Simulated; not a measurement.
# Simulated STM of Ni(110)-(2x1)-N added row, part 4 of 4

Wanted: filled- and empty-state images of Ni(110)-(2x1)-N added row.

Plane-wave DFT, LDA, built-in PAW (the session's first sound run).

So far, work function, upper face (eV): step 2 (relaxing the slab, LDA) 5.40; step 3 (images and spectra, LDA) 5.39; step 4 (another functional: hamiltonian.xc = "r2scan") 5.08.

## 5. Another functional: hamiltonian.xc = "rpbe"

This step: plane-wave DFT, RPBE, built-in PAW; Tersoff-Hamann images, but for the change named below.

The geometry is kept and the functional is RPBE; other changes against the main runs: but for the change named below files.

File input.yaml:

```yaml
crystal:
  lattice:
    - [3.52, 0.0, 0.0]
    - [0.0, 4.9780317396, 0.0]
    - [0.0, 0.0, 22.0780317396]
  atoms:
    - { symbol: Ni, position: [0.0, 0.0, 0.3849980877], spin: 0.7 }
    - { symbol: Ni, position: [0.0, 0.5, 0.3849980877], spin: 0.7 }
    - { symbol: Ni, position: [0.5, 0.25, 0.4413666965], spin: 0.7 }
    - { symbol: Ni, position: [0.5, 0.75, 0.4413666965], spin: 0.7 }
    - { symbol: Ni, position: [0.0, 0.0, 0.4893795035], spin: 0.7 }
    - { symbol: Ni, position: [0.0, 0.5, 0.4948638187], spin: 0.7 }
    - { symbol: Ni, position: [0.5, 0.2598118665, 0.5480855748], spin: 0.7 }
    - { symbol: Ni, position: [0.5, 0.7401881335, 0.5480855748], spin: 0.7 }
    - { symbol: Ni, position: [0.0, 0.0, 0.5993038139], spin: 0.7 }
    - { symbol: "N", position: [0.5, 0.0, 0.6036022296] }
magnetization:
  spin_polarized: true
kpoints:
  mp_grid: { grid: [18, 12, 1] }
hamiltonian:
  xc: rpbe
scf:
  occupations: { method: fermi_dirac, width: 0.05 }
  convergence: { dr2_threshold: 1.0e-09 }
  n_extra_bands: 22
efield:
  axis: 3
  dipole_correction: true
  ramp_position: 0.97
  ramp_width: 0.06
output:
  band_densities: [{ e_range: [-1.0, 0] }, { e_range: [0, 1.0] }]
  write_potential: true
  write_density: true
  volumetric_format: npy
```

The run is started by

```sh
$ dft run input.yaml --threads 8 --pin off --max-ram 12288MiB --backend cpu --events-out ev --progress --plain --runs-dir out
```

Numbers of over 12 decimals in the logs are rounded to 6 here.

Output:

```text
[...]
Crystal: 10 atoms, lattice volume = 386.866 Å³
Basis set: ecut = 420 eV, 7551 PW (Γ)
Bands: 106, of which v1, the nominal top of the filled ones, is band 84 counted from 1 (83 counted from 0)
Symmetry: 4 space group operations
k-points: 70 of 216
[...]
Starting moments: Σ|m| = 6.3 μB on 9 of 10 sites
[...]
SCF iter   1: F=—  HF=-52976.149031 eV  |F-HF|=—  |Δ(HF+E_count)|=         —  Δρ=3.82e-2 (↑3.12e-2 ↓3.82e-2)  dr2=1.43e1  dr2_m=1.93e0  M=7.777 μB ∫|m|=8.132 μB  β_m=1.00  ethr=3.10e-3  p=0.000 e·Å  D=1.95e-7 V/Å  ΔV_dip=-0.00 eV  dr2_dipole=3.13e-1  V_vac-E_F(+/−)=6.88/6.88 eV  ⟨swp⟩=9.7  Hψ=76108  notcnv=0  defer=694
[...]
SCF iter  19: F=-52983.953896 eV  HF=-52983.953896 eV  |F-HF|=5.09e-10  |Δ(HF+E_count)|=  8.00e-11  Δρ=3.34e-7 (↑1.06e-7 ↓3.34e-7)  dr2=4.93e-10  dr2_m=7.05e-11  M=4.930 μB ∫|m|=5.606 μB  ethr=1.00e-12  p=-0.057 e·Å  D=-2.66e-2 V/Å  ΔV_dip=0.59 eV  dr2_dipole=1.51e-13  V_vac-E_F(+/−)=4.83/4.24 eV  ⟨swp⟩=13.6  Hψ=71179  notcnv=0
SCF 1 converged in 19 iterations: F = -52983.953896 eV  dr2 = 4.93e-10
[...]
SCF converged after 19 iterations
Magnetization: 4.9301 μB (85.9651 up, 81.0349 down)
Absolute magnetization: 5.6150 μB (∫|ρ↑−ρ↓|, with the PAW one-centre terms)
[...]
Per-site moments (μB) at R_I (Å): [(0.790334, 0.950621), (0.824652, 1.000568), (0.674018, 0.972118), (0.674018, 0.972118), (0.744957, 0.950621), (0.661982, 1.000568), (0.333251, 0.735025), (0.333251, 0.735025), (0.042889, 0.727055), (0.032354, 0.727055)]
Free energy (F): -52983.953896 eV
[...]
Internal energy: -52983.820075 eV  (E = F + TS)
E sigma→0 (E₀):  -52983.886985 eV
Entropy (-TS):   -0.133821 eV (-13.382 meV/atom)
Fermi energy:    1.536443 eV
Dipole field:    D = -0.026649 V/Å  (p = -0.056975 e·Å, saw-weighted, corrected)
Work function:   Φ+ = 4.8283 eV   Φ− = 4.2399 eV
[...]
--- Band table (eV; the first three rows and the last of 140) ---
  k-point 0 ↑: bands = [... 80 lower, 0.8558, 0.9607, 1.0082, 1.0132, 1.2200, 1.3740, 1.4957, 2.4395, ... 18 higher]
  k-point 1 ↑: bands = [... 80 lower, 0.8459, 0.9598, 0.9738, 0.9962, 1.2616, 1.3273, 1.4396, 2.1250, ... 18 higher]
  k-point 2 ↑: bands = [... 80 lower, 0.8323, 0.9168, 0.9523, 0.9674, 1.1563, 1.3278, 1.3500, 1.6344, ... 18 higher]
  k-point 69 ↓: bands = [... 80 lower, 1.4786, 1.5063, 1.8088, 1.8970, 2.0431, 2.2369, 2.4273, 2.5099, ... 18 higher]
--- Band densities, each state counted as filled ---
  window                                       electrons  max residual (eV)  cut levels
  e_range: [-1, 0]                 10.148148 + 12.157407             5.3e-6           0
  e_range: [0, 1]                    2.013889 + 6.328704             4.7e-4           0
```

It took 3.7 min on 8 threads of Arm Neoverse V1, shared host; peak memory 5.9 GiB.

This step gave:

```yaml
energy_at_zero_smearing: -52983.8870 eV
total_moment: 4.930 μB
work_function_upper_face: 4.828 eV
work_function_lower_face: 4.240 eV
dipole_along_the_normal: -0.05697 e·Å
decay_constant_at_minus_1_v: 1.282 Å⁻¹
decay_constant_at_plus_1_v: 1.263 Å⁻¹
step_between_the_vacuum_levels: 0.5884 eV
```

Tip height over the top atom over a1 and a2. Constant current at the density 2.193e-05 e/Å^3, sample bias -1 V.

Ten even steps from '_' (3.00 Å) to '@' (3.76 Å):
```
@@@@@@@@@@@@%%%%%%%%##########%%%%%%%%@@@@@@@@@@
@@@@@@@@@@%%%%%%##################%%%%%%@@@@@@@@
%%%%%%%%%%%%######**************######%%%%%%%%%%
############********++++++++++********##########
************++++++==============++++++**********
++++++++========------------------========++++++
====--------::::::::..........::::::::--------==
::::::::::::......______________......::::::::::
::::::::........__________________........::::::
::::::::::::......______________......::::::::::
====--------::::::::..........::::::::--------==
++++++++========------------------========++++++
************++++++==============++++++**********
############********++++++++++********##########
%%%%%%%%%%%%######**************######%%%%%%%%%%
@@@@@@@@@@%%%%%%##################%%%%%%@@@@@@@@
@@@@@@@@@@@@%%%%%%%%##########%%%%%%%%@@@@@@@@@@
@@@@@@@@@@@@@@%%%%%%##########%%%%%%@@@@@@@@@@@@
```
Columns: a1 from 0 to 0.958; rows upwards: a2 from 0 to 0.944.

Tip height over the top atom over a1 and a2. Constant current at the density 2.342e-05 e/Å^3, sample bias -1 V, tip polarisation 0.4 along the up spin.

Ten even steps from '0' (2.97 Å) to '9' (3.77 Å):
```
999999888877777888899999
999998887777777778889999
888888777766666777788888
777777766655555666777777
666666555444444455566666
555554443333333334445555
444333322211111222333344
222222111000000011122222
222211110000000001111222
222222111000000011122222
444333322211111222333344
555554443333333334445555
666666555444444455566666
777777766655555666777777
888888777766666777788888
999998887777777778889999
999999888877777888899999
999999988877777888999999
```
Columns: a1 from 0 to 0.958; rows upwards: a2 from 0 to 0.944.

Tip height over the top atom over a1 and a2. Constant current at the density 1.772e-05 e/Å^3, sample bias +1 V.

Ten even steps from '0' (2.96 Å) to '9' (3.76 Å):
```
999999998888888889999999
999999888888888888899999
888888877777777777888888
777777766666666666777777
666666555555555555566666
554444444333333344444445
333322222222222222222333
111111100000000000111111
000000000000000000000000
111111100000000000111111
333322222222222222222333
554444444333333344444445
666666555555555555566666
777777766666666666777777
888888877777777777888888
999999888888888888899999
999999998888888889999999
999999999888888899999999
```
Columns: a1 from 0 to 0.958; rows upwards: a2 from 0 to 0.944.

Tip height over the top atom over a1 and a2. Constant current at the density 1.531e-05 e/Å^3, sample bias +1 V, tip polarisation 0.4 along the up spin.

Values in Å, 12 rows by 16 columns, each cell a mean:
```
3.72 3.72 3.71 3.70 3.68 3.66 3.65 3.64 3.64 3.64 3.65 3.67 3.69 3.70 3.71 3.72
3.67 3.66 3.65 3.64 3.62 3.61 3.59 3.58 3.58 3.59 3.60 3.61 3.63 3.64 3.66 3.66
3.54 3.54 3.53 3.51 3.49 3.48 3.46 3.46 3.45 3.46 3.47 3.48 3.50 3.52 3.53 3.54
3.39 3.39 3.38 3.36 3.35 3.33 3.32 3.31 3.31 3.31 3.32 3.34 3.35 3.37 3.38 3.39
3.17 3.17 3.16 3.15 3.14 3.13 3.12 3.11 3.11 3.11 3.12 3.13 3.14 3.15 3.16 3.17
3.05 3.05 3.04 3.03 3.02 3.02 3.01 3.01 3.01 3.01 3.01 3.02 3.03 3.04 3.04 3.05
3.13 3.13 3.12 3.11 3.10 3.09 3.08 3.07 3.07 3.08 3.08 3.09 3.10 3.11 3.12 3.13
3.31 3.30 3.29 3.28 3.26 3.25 3.24 3.23 3.23 3.23 3.24 3.25 3.27 3.28 3.30 3.30
3.51 3.50 3.49 3.48 3.46 3.45 3.43 3.42 3.42 3.42 3.44 3.45 3.47 3.48 3.50 3.50
3.62 3.62 3.61 3.60 3.58 3.56 3.55 3.54 3.54 3.54 3.55 3.57 3.58 3.60 3.61 3.62
3.71 3.71 3.70 3.69 3.67 3.65 3.64 3.63 3.63 3.63 3.64 3.66 3.68 3.69 3.70 3.71
3.74 3.74 3.73 3.71 3.70 3.68 3.67 3.66 3.66 3.66 3.67 3.69 3.70 3.72 3.73 3.74
```
Columns: a1 from 0 to 0.958; rows upwards: a2 from 0 to 0.944.

Site moment by atom:

```tsv
atom	site moment (μB)
Ni1	0.790
Ni2	0.825
Ni3	0.674
Ni4	0.674
Ni5	0.745
Ni6	0.662
Ni7	0.333
Ni8	0.333
Ni9	0.043
N10	0.032
```

The work function comes to 4.83 eV, -0.56 eV from the first level.

## 6. The same run with other settings

This step: plane-wave DFT, LDA, built-in PAW; Tersoff-Hamann images.

A run with a changed input: it repeats the earlier run that gave the images with kpoints.mp_grid.grid from [18, 12, 1] to [4, 3, 1]; its output block differs too.

Edit input.yaml of step 5 so:

```diff
@@ -19,5 +19,5 @@
 kpoints:
-  mp_grid: { grid: [18, 12, 1] }
+  mp_grid: { grid: [4, 3, 1] }
 hamiltonian:
-  xc: rpbe
+  xc: lda
 scf:
```

Output:

```text
[...]
Crystal: 10 atoms, lattice volume = 386.866 Å³
Basis set: ecut = 420 eV, 7551 PW (Γ)
Bands: 106, of which v1, the nominal top of the filled ones, is band 84 counted from 1 (83 counted from 0)
Symmetry: 4 space group operations
k-points: 6 of 12
[...]
Starting moments: Σ|m| = 6.3 μB on 9 of 10 sites
[...]
SCF iter   1: F=—  HF=-52321.834390 eV  |F-HF|=—  |Δ(HF+E_count)|=         —  Δρ=4.20e-2 (↑2.90e-2 ↓4.20e-2)  dr2=1.57e1  dr2_m=1.50e0  M=7.393 μB ∫|m|=7.660 μB  β_m=1.00  ethr=3.10e-3  p=0.000 e·Å  D=1.95e-7 V/Å  ΔV_dip=-0.00 eV  dr2_dipole=2.42e-1  V_vac-E_F(+/−)=7.26/7.26 eV  ⟨swp⟩=10.1  Hψ=6666  notcnv=0  defer=44
[...]
SCF iter  19: F=-52328.801068 eV  HF=-52328.801068 eV  |F-HF|=1.96e-10  |Δ(HF+E_count)|=   1.70e-9  Δρ=8.86e-8 (↑3.49e-8 ↓8.86e-8)  dr2=4.15e-11  dr2_m=3.13e-12  M=4.254 μB ∫|m|=4.681 μB  ethr=1.00e-12  p=-0.056 e·Å  D=-2.60e-2 V/Å  ΔV_dip=0.57 eV  dr2_dipole=5.86e-13  V_vac-E_F(+/−)=5.41/4.84 eV  ⟨swp⟩=2.1  Hψ=3028  notcnv=0
SCF 1 converged in 19 iterations: F = -52328.801068 eV  dr2 = 4.15e-11
[...]
SCF converged after 19 iterations
Magnetization: 4.2541 μB (85.6270 up, 81.3730 down)
Absolute magnetization: 4.6893 μB (∫|ρ↑−ρ↓|, with the PAW one-centre terms)
[...]
Per-site moments (μB) at R_I (Å): [(0.768702, 0.950621), (0.771709, 1.000568), (0.616851, 0.972118), (0.616851, 0.972118), (0.665730, 0.950621), (0.502054, 1.000568), (0.187186, 0.735025), (0.187186, 0.735025), (0.028747, 0.727055), (0.020748, 0.727055)]
Free energy (F): -52328.801068 eV
[...]
Internal energy: -52328.650102 eV  (E = F + TS)
E sigma→0 (E₀):  -52328.725585 eV
Entropy (-TS):   -0.150967 eV (-15.097 meV/atom)
Fermi energy:    0.944445 eV
Dipole field:    D = -0.025996 V/Å  (p = -0.055579 e·Å, saw-weighted, corrected)
Work function:   Φ+ = 5.4101 eV   Φ− = 4.8361 eV
[...]
--- Band table (eV; the first three rows and the last of 12) ---
  k-point 0 ↑: bands = [... 80 lower, 0.3695, 0.4799, 0.4986, 0.5554, 0.7414, 0.8840, 0.9764, 1.9206, ... 18 higher]
  k-point 1 ↑: bands = [... 80 lower, 0.2783, 0.3595, 0.4089, 0.4264, 0.4597, 0.5048, 0.8756, 0.9352, ... 18 higher]
  k-point 2 ↑: bands = [... 80 lower, 0.3915, 0.4496, 0.4943, 0.5357, 0.5814, 1.1804, 1.3720, 2.0006, ... 18 higher]
  k-point 5 ↓: bands = [... 80 lower, 0.7997, 0.8811, 1.0580, 1.2321, 1.4640, 1.7317, 1.7827, 1.8889, ... 18 higher]
--- Band densities, each state counted as filled ---
  window                                       electrons  max residual (eV)  cut levels
  e_range: [-1, 0]                 11.083333 + 12.666667             2.5e-6           0
  e_range: [0, 1]                    2.000000 + 5.916667             4.5e-4           0
```

Wall time 20 s (8 threads); peak memory 1.9 GiB; 2.5 min of CPU time.

```tsv
quantity	this run	earlier run	difference
work function, upper face (eV)	5.410	5.389	0.021
work function, lower face (eV)	4.836	4.813	0.023
dipole along the normal (e·Å)	-0.05558	-0.05581	2.3e-4
total moment (μB)	4.254	4.366	-0.11
decay constant at -1 V (Å⁻¹)	1.350	1.349	6.3e-4
corrugation at -1 V, setpoint from 3.5 Å (Å)	0.7965	0.7525	0.044
corrugation at -1 V, setpoint from 3.5 Å, polarised tip (Å)	0.8190	0.7713	0.048
decay constant at +1 V (Å⁻¹)	1.345	1.345	-1.8e-4
corrugation at +1 V, setpoint from 3.5 Å (Å)	0.6722	0.7936	-0.12
```

What moves beyond 0.01 in its unit (for the dipole 0.5 % and 5e-5 e·Å, for corrugations under 0.1 Å a tenth of their size): corrugation at +1 V, setpoint from 3.5 Å (-0.121 Å), total moment (-0.112 μB), corrugation at -1 V, setpoint from 3.5 Å, polarised tip (+0.0477 Å), corrugation at -1 V, setpoint from 3.5 Å (+0.044 Å) and work function, lower face (+0.0235 eV), among others.

The change shows in the results, which are not taken further.

## 7. Varying the input

An input spoilt on purpose, to show how the run answers: it repeats the earlier run that gave the images with scf.mixing_beta to 0.3, and scf.max_iter set to 100; its output block differs too.

Edit input.yaml of step 6 so:

```diff
@@ -19,3 +19,3 @@
 kpoints:
-  mp_grid: { grid: [4, 3, 1] }
+  mp_grid: { grid: [18, 12, 1] }
 hamiltonian:
@@ -26,2 +26,4 @@
   n_extra_bands: 22
+  mixing_beta: 0.3
+  max_iter: 100
 efield:
```

Output:

```text
Error: YAML parse error: error: line 27 column 3: unknown field `mixing_beta`, expected one of max_iter, algorithm, n_extra_bands, self_checks, convergence, lower_state_search, omitted_lower_state_checks, lower_solution_reach, mixing, occupations, eigensolver, initial_density, exx
  --> <input>:27:3
   |
25 |   convergence: { dr2_threshold: 1.0e-09 }
26 |   n_extra_bands: 22
27 |   mixing_beta: 0.3
   |   ^ unknown field `mixing_beta`, expected one of max_iter, algorithm, n_extra_bands, self_checks, convergence, lower_state_search, omitted_lower_state_checks, lower_solution_reach, mixing, occupations, eigensolver, initial_density, exx
28 |   max_iter: 100
29 | efield:
   |
```

The job ended after 0.02 s (8 threads; peak memory 0.022 GiB).

The program refused the input before any cycle.

The program's message: “Error: YAML parse error: error: line 27 column 3: unknown field `mixing_beta`, expected one of max_iter, algorithm, n_extra_bands, self_checks, convergence, lower_state_search, omitted_lower_state_che …”

The fault put into the input: a keyword of another program.

## 8. Outcome

```yaml
work_function: 5.39 eV
filled_states_sample_bias_minus_0p3_v_setpoint_the_mean_density_at_3p5_a: corrugation 0.87 Å, highest over Ni
filled_states_sample_bias_minus_1_v_setpoint_the_mean_density_at_3p5_a: corrugation 0.75 Å, highest over Ni
filled_states_sample_bias_minus_2_v_setpoint_the_mean_density_at_3p5_a: corrugation 0.67 Å, highest over Ni
empty_states_sample_bias_plus_0p3_v_setpoint_the_mean_density_at_3p5_a: corrugation 0.90 Å, highest over Ni
empty_states_sample_bias_plus_1_v_setpoint_the_mean_density_at_3p5_a: corrugation 0.79 Å, highest over Ni
empty_states_sample_bias_plus_2_v_setpoint_the_mean_density_at_3p5_a: corrugation 0.80 Å, highest over Ni
```

**Reading.** The bright spots lie over Ni in the filled states and over Ni in the empty states, with corrugations from 0.67 to 0.90 Å. Between 3 and 5 Å the density falls as exp(−2κz) with κ from 1.31 to 1.37 Å⁻¹, so the current drops by a factor of 14 to 15 per ångström. A spin-polarised tip changes the corrugation; over all biases run the largest change is from 0.79 to 0.76 Å. The Tersoff-Hamann model takes an s-wave tip and leaves out forces between tip and sample. The in-plane cell was held at the value typed in, not relaxed. The magnetic order is the one reached from the typed start; other orders were not compared.

[Logs are printed without paths, hosts, clocks, repeated set-up lines and the standing remarks that a program may print on its own settings, such as how far it seeks lower states.]

[Hosts, paths, dates, database ids (printed as entryN), source tags and the programs' standing remarks are cut or masked in the printed files.]
